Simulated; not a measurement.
**The stack of 2H-CrTe2 under 1T-HfS2, shifted by two thirds of the diagonal between two gates**

Wanted: Fermi level and gate voltage of the stack of 2H-CrTe2 under 1T-HfS2, shifted by two thirds of the diagonal as it is charged.

Calculated with an electronic-structure code; plane-wave DFT, PBE-D3(BJ), built-in PAW.

## (1) The structure

The cell holds 6 atoms: 2 Te, 1 Cr, 2 S and 1 Hf. Its edges and angles: a = 3.665 Å, b = 3.665 Å, c = 50.018 Å, α = 90.0°, β = 90.0°, γ = 120.0°. Regions: layer 1: 2H-CrTe2, 3 atoms (2 Te and 1 Cr); layer 2: 1T-HfS2, 3 atoms (2 S and 1 Hf). Vacuum lies along c.

## (2) Relaxing the slab

The starting cell is a guess, so the in-plane lattice and the atoms are relaxed first, with the slab cut off from its images along the normal.

Contents of input.yaml:

```yaml
crystal:
  lattice:
    - [3.665, 0.0, 0.0]
    - [-1.8325, 3.1739831049, 0.0]
    - [0.0, 0.0, 50.0175361904]
  atoms:
    - { symbol: Te, position: [0.3333333333, 0.6666666667, 0.4048580067] }
    - { symbol: Cr, position: [0.0, 0.0, 0.4364007139] }
    - { symbol: Te, position: [0.3333333333, 0.6666666667, 0.4679434211] }
    - { symbol: S, position: [0.3333333333, 0.6666666667, 0.5309213332] }
    - { symbol: Hf, position: [0.6666666667, 0.3333333333, 0.5630316633] }
    - { symbol: S, position: [0.0, 0.0, 0.5951419933] }
  periodic: [true, true, false]
kpoints:
  mp_grid: { grid: [12, 12, 1] }
hamiltonian:
  xc: pbe
  dispersion: d3bj
scf:
  occupations: { method: fermi_dirac, width: 0.05 }
  convergence: { dr2_threshold: 1.0e-09 }
relax:
  f_tol: 0.004
  max_steps: 90
  cell: {}
output:
  write_potential: true
  write_density: true
  volumetric_format: npy
```

Command:

```bash
$ dft run input.yaml --threads 4 --pin off --max-ram 12288MiB --backend cpu --events-out ev --progress --plain --runs-dir out
```

Numbers of over 12 decimals in the logs are rounded to 6 here.

The log of the run:

```text
Warning: relax.cell: scf.convergence.dr2_threshold = 1e-9 eV is looser than the 1.57507509282e-10 eV advised for a relaxation that steers and ends on the stress (1e-10 eV for each atom of the cell: 6, times the square of relax.cell.stress_2d_tol = 0.05 N/m over 19.5 Å (the atoms' height at the walk's start and 5 Å past either face), 2.562e-2 GPa, over a crystal's default 0.05). What an SCF threshold leaves in a stress goes as its square root, and in the free energy as the threshold itself, and one threshold admits the most on a small cell: [figures from the program's tests cut] Set scf.convergence.dr2_threshold to 1.57507509282e-10 eV or tighter. [rest of the remark cut]
Engine: dft, aarch64-unknown-linux-gnu
Pseudopotentials: kind: paw
Pseudopotential: Te, paw, valence charge 16, recommended cutoff 420 eV (normal), Te.paw
Pseudopotential: Cr, paw, valence charge 14, recommended cutoff 420 eV (normal), Cr.paw
Pseudopotential: S, paw, valence charge 6, recommended cutoff 420 eV (normal), S.paw
Pseudopotential: Hf, paw, valence charge 26, recommended cutoff 420 eV (normal), Hf.paw
Functional definition: PBE
  parameter kappa = 0.804
  parameter beta = 0.066725
  exchange = pbe_x(kappa = kappa, mu = beta*pi^2/3)
  correlation = pbe_c(beta = beta)
Crystal: 6 atoms, lattice volume = 581.836 Å³
Basis set: ecut = 420 eV, 11303 PW (Γ), exchange–correlation on 50×50×720 points (8 copies of the dense FFT grid, shifted against one another)
Bands: 51, of which v1, the nominal top of the filled ones, is band 42 counted from 1 (41 counted from 0)
Symmetry: 6 space group operations
Space group: P3m1 (ITA 156), of the structure as read, at distance tolerance 8.3e-5 Å
k-points: 19 of 144 (time reversal used)
Non-local potential: Te, projectors of the file, l = 0: 2, l = 1: 2, l = 2: 2, l = 3: 2
Non-local potential: Cr, projectors of the file, l = 0: 3, l = 1: 2, l = 2: 3, l = 3: 1
Non-local potential: S, projectors of the file, l = 0: 2, l = 1: 2, l = 2: 2
Non-local potential: Hf, projectors of the file, l = 0: 3, l = 1: 2, l = 2: 2, l = 3: 3
PAW form: soft (Blöchl's): semilocal exchange-correlation on the pseudo side does not see the compensation charge
PAW one-centre angular grid: Te, 590 points (default); XC on 64 Gauss nodes
PAW one-centre angular grid: Cr, 590 points (default); XC on 64 Gauss nodes
PAW one-centre angular grid: S, 110 points (default); XC on 64 Gauss nodes
PAW one-centre angular grid: Hf, 590 points (default); XC on 64 Gauss nodes
Initial density: superposition of atomic densities (neutral atoms: chi_scale 0, normalization atom), corrected by the library's trained network
Initial wavefunctions: pseudopotential atomic-orbital guess
Functional: x = pbe(κ = 0.804, μ = 0.219515), c = pbe(β = 0.066725)
SCF iter   1: F=—  HF=-34869.527387 eV  |F-HF|=—  |Δ(HF+E_count)|=         —  Δρ=2.07e-3  dr2=3.72e-1  ethr=1.77e-3  ⟨swp⟩=16.2  Hψ=5951  notcnv=0  defer=6
preconditioner: auto → LDOS  [metal: Δε(μ)=0.062 eV  Ē_g=9.452 eV  σ=0.050 eV  W_gap=0.30  n_scr=30 (ndim 8)  ℏωp=10.7 eV  f_vac=0.736  D(μ)=2.19/eV (n_scr^D=12)  β→1.0]
SCF iter   2: F=—  HF=-34869.705295 eV  |F-HF|=—  |Δ(HF+E_count)|=   1.78e-1  Δρ=1.19e-2  dr2=3.51e0  ethr=4.43e-4  ⟨swp⟩=4.6  Hψ=2274  notcnv=0  defer=36  recentre
SCF iter   3: F=—  HF=-34869.520856 eV  |F-HF|=—  |Δ(HF+E_count)|=   1.84e-1  Δρ=1.27e-3  dr2=1.97e-1  ethr=4.43e-4  ⟨swp⟩=4.8  Hψ=1942  notcnv=0  defer=36
SCF iter   4: F=—  HF=-34869.513030 eV  |F-HF|=—  |Δ(HF+E_count)|=   7.83e-3  Δρ=9.30e-4  dr2=6.04e-2  ethr=2.35e-4  ⟨swp⟩=2.4  Hψ=1493  notcnv=0  defer=31
SCF iter   5: F=—  HF=-34869.507688 eV  |F-HF|=—  |Δ(HF+E_count)|=   5.34e-3  Δρ=4.19e-4  dr2=3.48e-3  ethr=7.20e-5  ⟨swp⟩=2.9  Hψ=1563  notcnv=0  defer=31
SCF iter   6: F=—  HF=-34869.507505 eV  |F-HF|=—  |Δ(HF+E_count)|=   1.82e-4  Δρ=1.65e-4  dr2=1.11e-3  ethr=4.14e-6  ⟨swp⟩=3.0  Hψ=1677  notcnv=0  defer=31
SCF iter   7: F=—  HF=-34869.507548 eV  |F-HF|=—  |Δ(HF+E_count)|=   4.26e-5  Δρ=6.58e-5  dr2=5.85e-5  ethr=1.32e-6  ⟨swp⟩=2.1  Hψ=1281  notcnv=0  defer=31
SCF iter   8: F=—  HF=-34869.507605 eV  |F-HF|=—  |Δ(HF+E_count)|=   5.76e-5  Δρ=3.11e-5  dr2=3.14e-5  ethr=6.96e-8  ⟨swp⟩=3.1  Hψ=1739  notcnv=0  defer=31
SCF iter   9: F=—  HF=-34869.507611 eV  |F-HF|=—  |Δ(HF+E_count)|=   5.36e-6  Δρ=1.80e-5  dr2=2.69e-6  ethr=3.74e-8  ⟨swp⟩=2.1  Hψ=1351  notcnv=0  defer=31
SCF iter  10: F=—  HF=-34869.507663 eV  |F-HF|=—  |Δ(HF+E_count)|=   5.21e-5  Δρ=1.05e-5  dr2=9.40e-7  ethr=3.21e-9  ⟨swp⟩=3.3  Hψ=1907  notcnv=0  defer=32
SCF iter  11: F=—  HF=-34869.507663 eV  |F-HF|=—  |Δ(HF+E_count)|=   8.76e-8  Δρ=6.83e-6  dr2=6.41e-7  ethr=1.12e-9  ⟨swp⟩=3.2  Hψ=1550  notcnv=0  defer=32
SCF iter  12: F=—  HF=-34869.507663 eV  |F-HF|=—  |Δ(HF+E_count)|=   1.21e-9  Δρ=3.00e-6  dr2=1.06e-7  ethr=7.63e-10  ⟨swp⟩=1.9  Hψ=1077  notcnv=0  defer=32
SCF iter  13: F=—  HF=-34869.507663 eV  |F-HF|=—  |Δ(HF+E_count)|=   1.43e-8  Δρ=7.46e-7  dr2=4.57e-9  ethr=1.27e-10  ⟨swp⟩=2.7  Hψ=1461  notcnv=0  defer=32
SCF iter  14: F=-34869.507663 eV  HF=-34869.507663 eV  |F-HF|=5.52e-9  |Δ(HF+E_count)|=   8.19e-9  Δρ=2.93e-7  dr2=4.00e-10  ethr=1.19e-12  ⟨swp⟩=9.8  Hψ=7903  notcnv=0
SCF 1 converged in 14 iterations: F = -34869.507663 eV  dr2 = 4.00e-10
  greatest PAW one-centre occupation: 1.000 electrons in one spin orbital (limit 2), on the Cr atom at site 1 (counted from 0), in its partial waves of l = 0
relax step   1: F+E_penalty+E_count = -34869.50766302 eV  Δ(F+E_penalty+E_count) = +0.000e0 eV  max|allowed force component| = 2.013e0 eV/Å  Δτ_max = 0.0000 Å  P = -9.073 N/m  Ω = 581.836 Å³  fix = [c, alpha, beta]  reactions: c -0.000 N/m  (14 SCF iters, accepted)
Crystal: 6 atoms, lattice volume = 570.357 Å³
Basis set: ecut = 420 eV, 10991 PW (Γ), exchange–correlation on 50×50×720 points (8 copies of the dense FFT grid, shifted against one another)
Initial density: handed on by an earlier stage of this run
Initial wavefunctions: those handed on with the density
iter 1 solved again at ethr=5.70e-4 eV; its pass at ethr=3.10e-3 eV (dr2=4.79e-1 eV) is discarded
SCF iter   1: F=—  HF=-34870.069323 eV  |F-HF|=—  |Δ(HF+E_count)|=         —  Δρ=5.38e-3  dr2=4.85e-1  ethr=5.70e-4  ⟨swp⟩=2.5  Hψ=6685  notcnv=0
preconditioner: auto → LDOS  [metal: Δε(μ)=0.093 eV  Ē_g=9.656 eV  σ=0.050 eV  W_gap=0.43  n_scr=30 (ndim 8)  ℏωp=10.8 eV  f_vac=0.737  D(μ)=0.91/eV (n_scr^D=8)  β→1.0]
SCF iter   2: F=—  HF=-34870.235173 eV  |F-HF|=—  |Δ(HF+E_count)|=   1.66e-1  Δρ=1.51e-2  dr2=2.27e0  ethr=5.70e-4  ⟨swp⟩=5.7  Hψ=2329  notcnv=0  defer=5  recentre
[...]
relax step   6: F+E_penalty+E_count = -34870.15828209 eV  Δ(F+E_penalty+E_count) = -2.654e-4 eV  max|allowed force component| = 1.786e-1 eV/Å  Δτ_max = 0.0630 Å  P = -0.062 N/m  Ω = 535.772 Å³  energy of the carried Pulay correction = +1.896e-3 eV  fix = [c, alpha, beta]  reactions: c -0.000 N/m  (14 SCF iters, accepted)
[...]
relax step   7: F+E_penalty+E_count = -34870.16130490 eV  Δ(F+E_penalty+E_count) = -3.023e-3 eV  max|allowed force component| = 1.970e-2 eV/Å  Δτ_max = 0.0394 Å  P = -0.096 N/m  Ω = 537.032 Å³  energy of the carried Pulay correction = +1.842e-3 eV  fix = [c, alpha, beta]  reactions: c -0.000 N/m  (11 SCF iters, accepted)
[...]
relax step   8: F+E_penalty+E_count = -34870.16137411 eV  Δ(F+E_penalty+E_count) = -6.921e-5 eV  max|allowed force component| = 2.669e-3 eV/Å  Δτ_max = 0.0052 Å  P = -0.001 N/m  Ω = 536.794 Å³  energy of the carried Pulay correction = +1.852e-3 eV  fix = [c, alpha, beta]  reactions: c -0.000 N/m  (10 SCF iters, accepted)
Basis set: ecut = 420 eV, 10433 PW (Γ), exchange–correlation on 48×48×720 points (8 copies of the dense FFT grid, shifted against one another)
Initial wavefunctions: pseudopotential atomic-orbital guess (no wavefunctions were taken with the density)
iter 1 solved again at ethr=3.40e-7 eV; its pass at ethr=3.10e-3 eV (dr2=2.85e-4 eV) is discarded
SCF iter   1: F=—  HF=-34870.159545 eV  |F-HF|=—  |Δ(HF+E_count)|=         —  Δρ=3.58e-5  dr2=9.25e-7  ethr=3.40e-7  ⟨swp⟩=5.9  Hψ=10554  notcnv=0
SCF iter   2: F=—  HF=-34870.159561 eV  |F-HF|=—  |Δ(HF+E_count)|=   1.60e-5  Δρ=4.92e-5  dr2=1.48e-5  ethr=1.10e-9  ⟨swp⟩=4.5  Hψ=2994  notcnv=0
SCF iter   3: F=—  HF=-34870.159560 eV  |F-HF|=—  |Δ(HF+E_count)|=   8.87e-7  Δρ=9.42e-5  dr2=8.18e-5  ethr=1.10e-9  ⟨swp⟩=4.0  Hψ=2571  notcnv=0  recentre
SCF iter   4: F=—  HF=-34870.159556 eV  |F-HF|=—  |Δ(HF+E_count)|=   3.99e-6  Δρ=4.86e-5  dr2=2.20e-5  ethr=1.10e-9  ⟨swp⟩=4.3  Hψ=2255  notcnv=0
SCF iter   5: F=—  HF=-34870.159554 eV  |F-HF|=—  |Δ(HF+E_count)|=   1.81e-6  Δρ=1.57e-5  dr2=2.68e-6  ethr=1.10e-9  ⟨swp⟩=3.1  Hψ=2168  notcnv=0
SCF iter   6: F=—  HF=-34870.159554 eV  |F-HF|=—  |Δ(HF+E_count)|=   2.01e-7  Δρ=4.43e-6  dr2=1.58e-7  ethr=1.10e-9  ⟨swp⟩=2.6  Hψ=1246  notcnv=0
SCF iter   7: F=—  HF=-34870.159554 eV  |F-HF|=—  |Δ(HF+E_count)|=   1.32e-8  Δρ=9.27e-7  dr2=1.27e-8  ethr=1.88e-10  ⟨swp⟩=2.8  Hψ=1689  notcnv=0
SCF iter   8: F=-34870.159554 eV  HF=-34870.159554 eV  |F-HF|=5.92e-9  |Δ(HF+E_count)|=   4.66e-9  Δρ=2.75e-7  dr2=8.98e-10  ethr=1.19e-12  ⟨swp⟩=15.6  Hψ=9508  notcnv=0
WARN: dispersion: an atom stands within reach of a switch of its C6 between two reference coordination numbers of its element: through that C6 alone, e_disp changes by 0.025 eV or more while the distances to its neighbours run over a stretch of 0.05 Å that contains this geometry (sites counted from 0 in the run's list of atoms or, in a supercell that it derives, in that cell's: here a list of 6) — site 1 (Cr): coordination number 6.127 (about 5.94 to 6.32 with every neighbour 0.05 Å farther or nearer), switch near 6.223 between the references 1.827 (weight 1.00) and 10.619 (weight 0.00), e_disp changing by some 0.21 eV. [rest of the remark cut]
SCF 9 converged in 8 iterations: F = -34870.159554 eV  dr2 = 8.98e-10
relax step   9: F+E_penalty+E_count = -34870.15955382 eV  Δ(F+E_penalty+E_count) = +1.820e-3 eV  max|allowed force component| = 3.007e-3 eV/Å  Δτ_max = 0.0000 Å  P = -0.001 N/m  Ω = 536.794 Å³  fix = [c, alpha, beta]  reactions: c -0.000 N/m  stress off target by 1.30e-3 N/m on what of the cell is left free  SCF on the basis re-selected at this cell (its energy is not comparable with the rows above)  (8 SCF iters)
basis re-selected at this cell: Δ(F+E_penalty+E_count) = +1.820e-3 eV, ΔP = -0.000 N/m vs the last step (what re-selecting the basis moved, of the pressure what is left beyond the Pulay correction that the steps carried, after the strain that the cell walked since its last selection, with what the two solves' SCF thresholds leave and, on support functions, any second-order correction that the steps lacked; it is no measure of the basis error at this ecutwfc). The dense FFT grid was sized anew with the basis: this SCF ran on 24×24×360 points, the steps before it on 25×25×360, so part of this shift can come from that change (see relax.cell in the input reference). [rest of the remark cut]
WARN: The output density's exchange-correlation potential varies sharply where the density is thin. Do not read a vacuum level from v_tot or v_xc, or from such a field of the output density. On a cell that repeats whose density bears no net charge and no dipole along the vacuum's axis use v_es (v_loc + v_h of the components); under efield.dipole_correction with no amplitude use v_es + v_field, which holds any externa [...]
SCF converged after 8 iterations
Free energy (F): -34870.159554 eV
Harris-Foulkes:  -34870.159554 eV  (|F-HF|=5.92e-9)
Internal energy: -34870.154706 eV  (E = F + TS)
E sigma→0 (E₀):  -34870.157130 eV
Entropy (-TS):   -0.004848 eV (-0.808 meV/atom)
Fermi energy:    -5.088238 eV
--- Per-component energies (eV) ---
  E_band       = -2217.465807
  E_kinetic    = 1342.803182
  E_local      = -509333.276120  (includes V_loc(G=0)·N_el)
  E_nonlocal   = -1726.702291
  E_hartree    = 253957.912830
  E_xc         = -883.278700
  E_vxc        = -828.459702  (∫ρ·V_xc dr)
  E_paw        = -18649.117309  (= ΣΔE_a)
  E_vpaw       = 412.345348  (= ΣTr[D̂ρ^β])
  E_aug_tail   = -0.000001  (compensation charges beyond the density's cutoff)
  E_ewald      = 240423.702693
  E_disp       = -2.198991  (pairwise vdW)
  E_smearing   = -0.004848  (= −TS)
  E_closure    = 0.000000  (closes the sum)
  Σ components = -34870.159554   (vs F -34870.159554, Δ=0.00e0)
--- Forces (eV/Å), atoms counted from 1 ---
  atom   1  Te     0.00000000    -0.00000000    -0.00094471
  atom   2  Cr     0.00000000     0.00000000    -0.00110280
  atom   3  Te     0.00000000    -0.00000000     0.00109301
  atom   4  S      0.00000000     0.00000000    -0.00068901
  atom   5  Hf     0.00000000    -0.00000000    -0.00136161
  atom   6  S      0.00000000    -0.00000000     0.00300794
  max |Σ_I F_I| component: 2.81e-6 eV/Å
--- 2D stress c σ (N/m, compression-positive) ---
       -0.001302       0.000000      -0.000000
       -0.000000      -0.001302      -0.000000
       -0.000000      -0.000000      -0.000000
  P = ½ c Tr σ = -0.0013 N/m
--- Band table (eV; the first three rows and the last of 19) ---
  k-point 0: bands = [... 38 lower, -5.8716, -5.8293, -5.8293, -5.2669, -3.8462, -3.8462, -3.3459, -2.1664, ... 5 higher]
  k-point 1: bands = [... 38 lower, -6.0917, -5.9213, -5.7851, -5.2840, -3.8501, -3.5740, -3.1768, -2.7059, ... 5 higher]
  k-point 2: bands = [... 38 lower, -6.3149, -6.1541, -5.8189, -5.3763, -4.1014, -3.5668, -3.3814, -3.0312, ... 5 higher]
  k-point 18: bands = [... 38 lower, -7.9720, -7.7902, -6.2736, -5.1763, -4.6824, -3.8115, -3.7620, -2.8822, ... 5 higher]
  the weakly bound empty levels are not read free of the cell's end (no_gap_told)
--- Relaxed structure (8 steps of the walk, 8 accepted, 1 SCFs on fresh bases) ---
  F+E_penalty+E_count = -34870.15955382 eV   max|allowed force component| = 3.007e-3 eV/Å   (the final SCF, on the basis selected at the relaxed cell)
  cell:  # Å, volume = 536.7935 Å³
    - [3.520280, 0, 0]
    - [-1.760140, 3.048652, 0]
    - [0, 0, 50.0175361904]
  atoms:
    - { symbol: Te, position: [0.333333, 0.666667, 0.398105] }
    - { symbol: Cr, position: [-2.0404691130767386e-17, -2.1587669922548888e-17, 0.431789] }
    - { symbol: Te, position: [0.333333, 0.666667, 0.465463] }
    - { symbol: S, position: [0.333333, 0.666667, 0.537685] }
    - { symbol: Hf, position: [0.666667, 0.333333, 0.567662] }
    - { symbol: S, position: [-8.046688546015652e-18, -2.15876699225489e-17, 0.597594] }
```

Elapsed: 2.6 min, on 4 threads of Arm Neoverse V2, shared host; peak memory 1.4 GiB; 10 min of CPU time.

This run has no spin polarisation, although Cr can carry a moment.

The steps of the relaxation:

| step | energy less that of the first step (eV) | largest force component (eV/Å) | volume (Å³) |
| --- | --- | --- | --- |
| 1 | 0.0000 | 2.0130 | 581.84 |
| 2 | -0.4835 | 0.3479 | 570.36 |
| 3 | -0.6349 | 0.2455 | 545.07 |
| 4 | -0.6453 | 0.4441 | 535.85 |
| 5 | -0.6504 | 0.0552 | 541.35 |
| 6 | -0.6506 | 0.1786 | 535.77 |
| 7 | -0.6536 | 0.0197 | 537.03 |
| 8 | -0.6537 | 0.0027 | 536.79 |
| 9* | -0.6519 | 0.0030 | 536.79 |

Relaxation steps marked * repeat the geometry before them on a plane-wave basis chosen anew for their cell, so energy and pressure can jump there.

Forces are held to the 6 operations that the run works with; a distortion that breaks them can't arise in this run.

```csv
cell as run,before,after,change
a (Å),3.665,3.520,-3.9 %
b (Å),3.665,3.520,-3.9 %
```

The atoms that moved most (Å, along periodic axes as changes of fractional coordinates times the final cell, across vacuum about the mean position):

```
atom     dx     dy      dz  length
  S4  0.000  0.000   0.338   0.338
 Te1  0.000  0.000  -0.338   0.338
 Hf5  0.000  0.000   0.232   0.232
 Cr2  0.000  0.000  -0.231   0.231
 Te3  0.000  0.000  -0.124   0.124
  S6  0.000  0.000   0.123   0.123
```

The relaxed structure:

```xyz
6
Lattice="3.5203 0.0000 0.0000 -1.7601 3.0487 0.0000 0.0000 0.0000 50.0175" Properties=species:S:1:pos:R:3
Te    0.0000    2.0324   19.9122
Cr    0.0000    0.0000   21.5970
Te    0.0000    2.0324   23.2813
S     0.0000    2.0324   26.8937
Hf    1.7601    1.0162   28.3931
S     0.0000    0.0000   29.8902
```

Numbers from this step:

```yaml
energy_at_zero_smearing: -34870.1571 eV
```

The lattice constant a goes from 3.665 to 3.520 Å.

(Continued in part 2 of 4.)

[Logs are printed without paths, hosts, clocks, repeated set-up lines and the standing remarks that a program may print on its own settings, such as how far it seeks lower states.]

[Hosts, paths, dates, database ids (printed as entryN), source tags and the programs' standing remarks are cut or masked in the printed files.]

[Maps of the electrostatic potential energy from the program leave out the sawtooth potential of an applied field or a dipole correction, so their vacuum need not be flat; planar profiles and work functions include it.]
